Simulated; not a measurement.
# Random alloy of the diamond Si-Ge line, x = 0.125 (64 atoms): geometry optimisation, part 2 of 3

How does random alloy of the diamond Si-Ge line, x = 0.125 (64 atoms) relax, and what do bonds, charges and levels look like afterwards?

Kohn-Sham DFT, PBE, PAW (set soft_2), plane waves.

The cell: 56 Si and 8 Ge. The host structure and its lattice constant were typed by rule, without a check against the phase diagram.

So far. Step 3 (Cell and atoms relaxed): The relaxation changed the energy by -12.2 meV/atom, and atoms moved by 0.045 Å r.m.s., 0.086 Å at most.

## 5. Single point at the relaxed geometry

One more single point at the end of the walk gives the fuller output and checks the residual forces.

File input.yaml:

```yaml
crystal:
  lattice:
    - [11.00268, -0.00016, -7.0e-05]
    - [-0.00016, 11.00279, -0.00012]
    - [-7.0e-05, -0.00012, 11.00248]
  atoms:
    - { symbol: Si, position: [0.99948, 0.99975, 0.00016] }
    - { symbol: Si, position: [0.12492, 0.12515, 0.12387] }
    - { symbol: Si, position: [0.0004, 0.24911, 0.24998] }
    - { symbol: Si, position: [0.12227, 0.37352, 0.37722] }
    [... 54 atom lines left out ...]
    - { symbol: Si, position: [0.50095, 0.7485, 0.75064] }
    - { symbol: Si, position: [0.62437, 0.87449, 0.87508] }
    - { symbol: Si, position: [0.74804, 0.49819, 0.74867] }
    - { symbol: Ge, position: [0.87446, 0.62482, 0.87529] }
    - { symbol: Si, position: [0.75257, 0.7471, 0.50265] }
    - { symbol: Si, position: [0.87512, 0.87531, 0.62588] }
kpoints:
  mp_grid: { grid: [2, 2, 2] }
hamiltonian:
  xc: pbe
scf:
  occupations: { method: fermi_dirac, width: 0.025 }
output:
  forces: true
  stress: true
  populations: true
  dos:
    method: { smearing: { sigma: 0.08 } }
    de: 0.05
    projected: { site_lists: { Ge: [Ge], Si: [Si] } }
  eigenvalues: true
  write_density: true
  write_potential: true
  volumetric_format: npy
```

Command:

```sh
dft run input.yaml --threads 4 --pin off --max-ram 8192MiB --backend cpu --events-out ev --progress --plain --runs-dir out
```

Numbers of over 12 decimals in the logs are rounded to 6 here.

What it wrote:

```text
[...]
Crystal: 64 atoms, lattice volume = 1331.962 Å³
Basis set: ecut = 420 eV, 26001 PW (Γ), exchange–correlation on 150×150×150 points (8 copies of the dense FFT grid, shifted against one another)
Bands: 232, of which v1, the nominal top of the filled ones, is band 168 counted from 1 (167 counted from 0)
Symmetry: 1 space group operations
[...]
k-points: 8
[...]
SCF iter   1: F=—  HF=-69964.617207 eV  |F-HF|=—  |Δ(HF+E_count)|=         —  Δρ=1.23e-3  dr2=2.51e-2  ethr=1.77e-3  ⟨swp⟩=6.4  Hψ=8342  notcnv=0  defer=170
[...]
SCF iter   7: F=-69964.617723 eV  HF=-69964.617723 eV  |F-HF|=2.29e-8  |Δ(HF+E_count)|=   1.19e-6  Δρ=1.46e-6  dr2=4.52e-8  ethr=2.98e-11  ⟨swp⟩=20.2  Hψ=16832  notcnv=0
SCF 1 converged in 7 iterations: F = -69964.617723 eV  dr2 = 4.52e-8
[...]
SCF converged after 7 iterations
Free energy (F): -69964.617723 eV
[...]
Internal energy: -69964.617721 eV  (E = F + TS)
E sigma→0 (E₀):  -69964.617722 eV
Entropy (-TS):   -0.000003 eV (-0.000 meV/atom)
Fermi energy:    6.614471 eV
[...]
--- Forces (eV/Å), atoms counted from 1 ---
  atom   1  Si    -0.00090016     0.00027109     0.00019132
  atom   2  Si    -0.00010684    -0.00099814     0.00088289
  atom   3  Si     0.00025400     0.00077121     0.00048984
  atom   4  Si     0.00098305    -0.00092266     0.00070286
  atom   5  Si    -0.00025182     0.00051761    -0.00001197
  atom   6  Ge    -0.00041821    -0.00029532    -0.00039535
  atom   7  Si     0.00027844     0.00100060    -0.00031159
  atom   8  Si     0.00001028    -0.00055056     0.00013242
  atom   9  Si    -0.00205632    -0.00004149     0.00096624
  atom  10  Si    -0.00023220    -0.00000309    -0.00101893
  atom  11  Si    -0.00043041    -0.00013222    -0.00033316
  atom  12  Si     0.00017063     0.00016596     0.00059397
  atom  13  Ge     0.00014504     0.00065604     0.00087803
  atom  14  Si     0.00008185    -0.00036873     0.00031512
[...]
atom  63  Si     0.00007406    -0.00020440    -0.00020494
  atom  64  Si     0.00046548     0.00095643    -0.00020826
  max |Σ_I F_I| component: 8.35e-6 eV/Å
--- Stress (GPa, compression-positive) ---
       -0.001082       0.001049      -0.000972
        0.001049      -0.003016       0.000093
       -0.000972       0.000093      -0.000658
  P = ⅓ Tr σ = -0.0016 GPa (-0.016 kbar)
--- Band table (eV; the first three rows and the last of 8) ---
[...]
--- Löwdin populations: 64 sites ---
  site symbol       q [e]
     0     Si      3.9636
     1     Si      3.9639
     2     Si      3.9646
[...]
63     Si      3.9636
  spilling = 0.006616 (of n_electrons = 336.000000)
```

Run time: 1.8 min. Hardware: 4 threads of Arm Neoverse V1, shared host; peak memory 6.6 GiB; 7.2 min of CPU time.

Read from the output:

| Property | Result |
| --- | --- |
| free energy | -69964.6177 eV |
| free energy per atom | -1093.1972 eV/atom |
| SCF cycles | 7 |
| pressure | -0.001586 GPa |
| r.m.s. force component | 0.00058 eV/Å |
| longest force | 0.00227 eV/Å |
| Fermi energy | 6.614 eV |
| gap (highest filled to lowest empty level) | 0.6051 eV |
| spilling of the projection | 0.006616 |

Löwdin charges by element (they lack the spilled electrons, 0.035 e an atom on average):

| element | coordination | atoms | mean charge (e) | spread | least | most |
| --- | --- | --- | --- | --- | --- | --- |
| Ge | all | 8 | -0.0443 | 0.0011 | -0.0454 | -0.0427 |
| Si | all | 56 | 0.046 | 0.0114 | 0.0334 | 0.0739 |

Charge against the make-up of the first shell:

| Si neighbours of Si | atoms | mean charge (e) |
| --- | --- | --- |
| 2 | 4 | 0.072 |
| 3 | 24 | 0.054 |
| 4 | 28 | 0.036 |

States in the cell by windows of 1 eV, zero at the Fermi level; the larger projections on atomic orbitals stand beside the total:

| from (eV) | to (eV) | total | Si p | Si s | Ge p |
| --- | --- | --- | --- | --- | --- |
| -18 | -13 | 0.0 | 0.0 | 0.0 | 0.0 |
| -13 | -12 | 0.5 | 0.0 | 0.4 | 0.0 |
| -12 | -11 | 8.9 | 1.6 | 5.7 | 0.2 |
| -11 | -10 | 19.2 | 4.6 | 11.5 | 0.6 |
| -10 | -9 | 27.0 | 7.4 | 16.2 | 1.0 |
| -9 | -8 | 10.9 | 3.6 | 5.8 | 0.4 |
| -8 | -7 | 13.8 | 6.3 | 5.8 | 0.8 |
| -7 | -6 | 24.6 | 11.4 | 10.4 | 1.6 |
| -6 | -5 | 8.8 | 4.6 | 3.1 | 0.7 |
| -5 | -4 | 20.5 | 15.0 | 3.2 | 1.8 |
| -4 | -3 | 36.2 | 29.1 | 2.7 | 3.8 |
| -3 | -2 | 47.3 | 39.2 | 1.8 | 5.6 |
| -2 | -1 | 32.9 | 27.2 | 0.7 | 4.5 |
| -1 | 0 | 5.3 | 4.3 | 0.0 | 0.8 |
| 0 | 1 | 7.6 | 3.9 | 1.9 | 0.4 |
| 1 | 2 | 35.1 | 17.8 | 8.6 | 2.1 |
| 2 | 3 | 42.4 | 23.3 | 7.4 | 3.1 |

Between -25 and -18 eV lie 80 more states.

The levels nearest the highest filled one (over half full), pooled over k-points and spins:

| level less the highest filled one (eV) | occupation |
| --- | --- |
| -0.276 | 2 |
| -0.271 | 2 |
| -0.265 | 2 |
| -0.0027 | 2 |
| -0.0012 | 2 |
| 0 | 2 |
| 0.605 | 0 |
| 0.612 | 0 |
| 0.616 | 0 |
| 0.650 | 0 |
| 0.650 | 0 |
| 0.661 | 0 |

Valence density in the ac plane at fractional y = 0.000, with atoms of Si and Ge within 0.2 Å of it. It is the smooth field of the valence electrons, not physical close to the nuclei.

Ten steps, logarithmic in the rise over the least value, from '_' (0 e/Å³) to '@' (28 e/Å³), each cell a mean:
```
__......________________......__......__________________......
........________________..............__________________......
......____________________..........____________________......
__________............__________________..............________
________....--++++--....________________..............________
________..::++@@@@**::..________________......__......________
________..::==%%%%==::..________________..............________
________....::----::....________________..............________
____________........______________________..........__________
........________________..............__________________......
........________________..............__________________......
__......________________......____....__________________....__
........________________..............__________________......
........________________..............__________________......
......______________________........____________________......
__________............__________________..............________
________................________________..............________
________......____......________________......____....________
________........__......________________..............________
________................________________..............________
__________............____________________..........__________
........________________..............__________________......
........________________..............__________________......
__......________________......____....__________________....__
```
Columns run along a (11.0 Å), rows up along c (11.0 Å). Atoms in or near the plane, at fractional coordinates: Si at (0.00, 0.00), Si at (0.25, 0.25), Si at (0.00, 0.50), Ge at (0.25, 0.75), Si at (0.50, 0.00), Si at (0.75, 0.25), Si at (0.50, 0.50), Si at (0.75, 0.75).

Electrostatic potential energy in the ac plane at fractional y = 0.000, with atoms of Si and Ge within 0.2 Å of it. With pseudopotentials it is smooth inside the atoms' cores, unlike the true potential.

Values in eV, 13 rows by 16 columns, each cell a mean:
```
-29  -1   8   9  10   9   4 -23 -29   0   8   9  10   9   4 -22
  6   7   7   7   6   7   7   6   6   7   7   7   6   7   7   7
 10   9   4 -17 -22  -1   8   9  10   9   4 -22 -29  -1   8   9
 10   9   2 -24 -29  -4   8  10  10   9   3 -31 -39  -4   8  10
  8   8   7   3   2   6   8   8   8   8   7   4   3   6   8   8
-17   3   8   9   9   9   5 -13 -19   2   8   9   9   9   5 -12
-44  -5   9  10  10   9   2 -36 -44  -6   8  10  10   9   1 -37
 -4   5   8   9   9   8   6  -1  -4   5   8   9   9   8   6  -2
  9   8   7   0  -3   5   8   9   9   8   7  -1  -5   4   8   9
 10   9   2 -36 -44  -6   8  10  10   9   3 -34 -46  -8   8  10
  9   9   5 -14 -20   2   8   9   9   9   6 -10 -18   1   8   9
  3   6   8   8   8   8   7   4   3   7   8   8   8   8   7   4
-39  -4   8  10  10   9   3 -31 -37  -3   8  10  10   9   3 -31
```
Columns run along a (11.0 Å; values clipped at the 3rd and 97th percentile), rows up along c (11.0 Å). Atoms in or near the plane, at fractional coordinates: Si at (0.00, 0.00), Si at (0.25, 0.25), Si at (0.00, 0.50), Ge at (0.25, 0.75), Si at (0.50, 0.00), Si at (0.75, 0.25), Si at (0.50, 0.50), Si at (0.75, 0.75).

Mean Löwdin charges: Ge -0.04, Si +0.05 e (they miss 0.66 % of the electrons, so they add up to more than the cell's charge). Charges this small depend on the projection, at times even in sign. The charge on Si changes by -0.018 e for each Si neighbour that takes the place of another kind, on average. The largest share in the top eV of filled states is Si p (85 % of the projected weight), and in the lowest eV of empty states Si p (59 % of the projected weight).

A closer look about Si1, picked at random: 10 atoms, nearest first, numbered in the order of the input, with positions taken from that point.

| atom | x | y | z | distance (Å) | bonds | Löwdin charge (e) |
| --- | --- | --- | --- | --- | --- | --- |
| Si1 | 0.00 | 0.00 | 0.00 | 0.00 | 4 | 0.04 |
| Si28 | 1.36 | -1.39 | -1.36 | 2.37 | 4 | 0.05 |
| Si56 | -1.37 | -1.38 | 1.37 | 2.38 | 4 | 0.03 |
| Si46 | -1.36 | 1.38 | -1.38 | 2.38 | 4 | 0.04 |
| Si2 | 1.38 | 1.38 | 1.36 | 2.38 | 4 | 0.04 |
| Si37 | -2.70 | 0.00 | 2.75 | 3.85 | 4 | 0.07 |
| Si5 | 2.76 | 0.00 | 2.71 | 3.86 | 4 | 0.07 |
| Si45 | -2.75 | -0.01 | -2.74 | 3.88 | 4 | 0.04 |
| Si3 | 0.01 | 2.74 | 2.75 | 3.88 | 4 | 0.04 |
| Si39 | -2.72 | 2.78 | -0.03 | 3.89 | 4 | 0.05 |

The column of bonds counts only the pairs Si-Si within 2.77 Å, Si-Ge within 2.83 Å; other neighbours, such as metal atoms beside each other in a compound, aren't counted, and periodic images can show an atom twice.

## 6. Coarser k-mesh (Γ alone)

 Besides, the k-mesh goes from 2×2×2 to 1×1×1.

input.yaml: that of step 5 with these lines changed.

```diff
@@ -8,3 +8,3 @@
 kpoints:
-  mp_grid: { grid: [2, 2, 2] }
+  mp_grid: { grid: [1, 1, 1] }
 hamiltonian:
@@ -22,4 +22 @@
   eigenvalues: true
-  write_density: true
-  write_potential: true
-  volumetric_format: npy
```

What it wrote:

```text
[...]
Crystal: 64 atoms, lattice volume = 1331.962 Å³
Basis set: ecut = 420 eV, 26001 PW (Γ), exchange–correlation on 150×150×150 points (8 copies of the dense FFT grid, shifted against one another)
Bands: 232, of which v1, the nominal top of the filled ones, is band 168 counted from 1 (167 counted from 0)
Symmetry: 1 space group operations
[...]
k-points: 1
[...]
SCF iter   1: F=—  HF=-69957.935888 eV  |F-HF|=—  |Δ(HF+E_count)|=         —  Δρ=1.89e-3  dr2=7.81e-2  ethr=1.77e-3  ⟨swp⟩=7.0  Hψ=1114  notcnv=0  defer=19
[...]
SCF iter   7: F=—  HF=-69957.917337 eV  |F-HF|=—  |Δ(HF+E_count)|=   2.51e-6  Δρ=3.94e-6  dr2=1.66e-7  ethr=2.91e-10  ⟨swp⟩=2.0  Hψ=349  notcnv=0  defer=44
SCF iter   8: F=-69957.917337 eV  HF=-69957.917337 eV  |F-HF|=1.96e-8  |Δ(HF+E_count)|=   1.04e-7  Δρ=9.07e-7  dr2=8.12e-9  ethr=2.98e-11  ⟨swp⟩=18.0  Hψ=1489  notcnv=0
SCF 1 converged in 8 iterations: F = -69957.917337 eV  dr2 = 8.12e-9
[...]
SCF converged after 8 iterations
Free energy (F): -69957.917337 eV
[...]
Internal energy: -69957.917329 eV  (E = F + TS)
E sigma→0 (E₀):  -69957.917333 eV
Entropy (-TS):   -0.000008 eV (-0.000 meV/atom)
Fermi energy:    6.690159 eV
[...]
Σ components = -69957.917337   (vs F -69957.917337, Δ=0.00e0)
--- Forces (eV/Å), atoms counted from 1 ---
  atom   1  Si    -0.00498462    -0.01100271     0.01075145
  atom   2  Si    -0.00571684    -0.00117909    -0.00485175
  atom   3  Si    -0.00366657    -0.00440817    -0.00156987
  atom   4  Si     0.00466311     0.01270973    -0.00297187
[...]
atom  64  Si     0.01562299    -0.00071055    -0.00136173
  max |Σ_I F_I| component: 2.56e-6 eV/Å
--- Stress (GPa, compression-positive) ---
        0.669207      -0.000348      -0.001858
       -0.000348       0.671940       0.002614
       -0.001858       0.002614       0.667551
  P = ⅓ Tr σ = 0.6696 GPa (6.696 kbar)
--- Band table (eV) ---
[...]
--- Löwdin populations: 64 sites ---
  site symbol       q [e]
     0     Si      3.9630
     1     Si      3.9640
     2     Si      3.9643
[...]
63     Si      3.9626
  spilling = 0.006497 (of n_electrons = 336.000000)
```

Run time: 12 s. Hardware: 4 threads; peak memory 1.2 GiB.

Geometry and reference: those of the single point at the relaxed geometry.

Forces differ from those of the single point at the relaxed geometry by 9.4 meV/Å r.m.s.; the energy by +105 meV/atom, the pressure by +0.67 GPa and the gap by +0.044 eV.

(Continued in part 3 of 3.)

[Logs are printed without paths, hosts, clocks, repeated set-up lines and the standing remarks that a program may print on its own settings, such as how far it seeks lower states.]

[Hosts, paths, dates, database ids (printed as entryN), source tags and the programs' standing remarks are cut or masked in the printed files.]
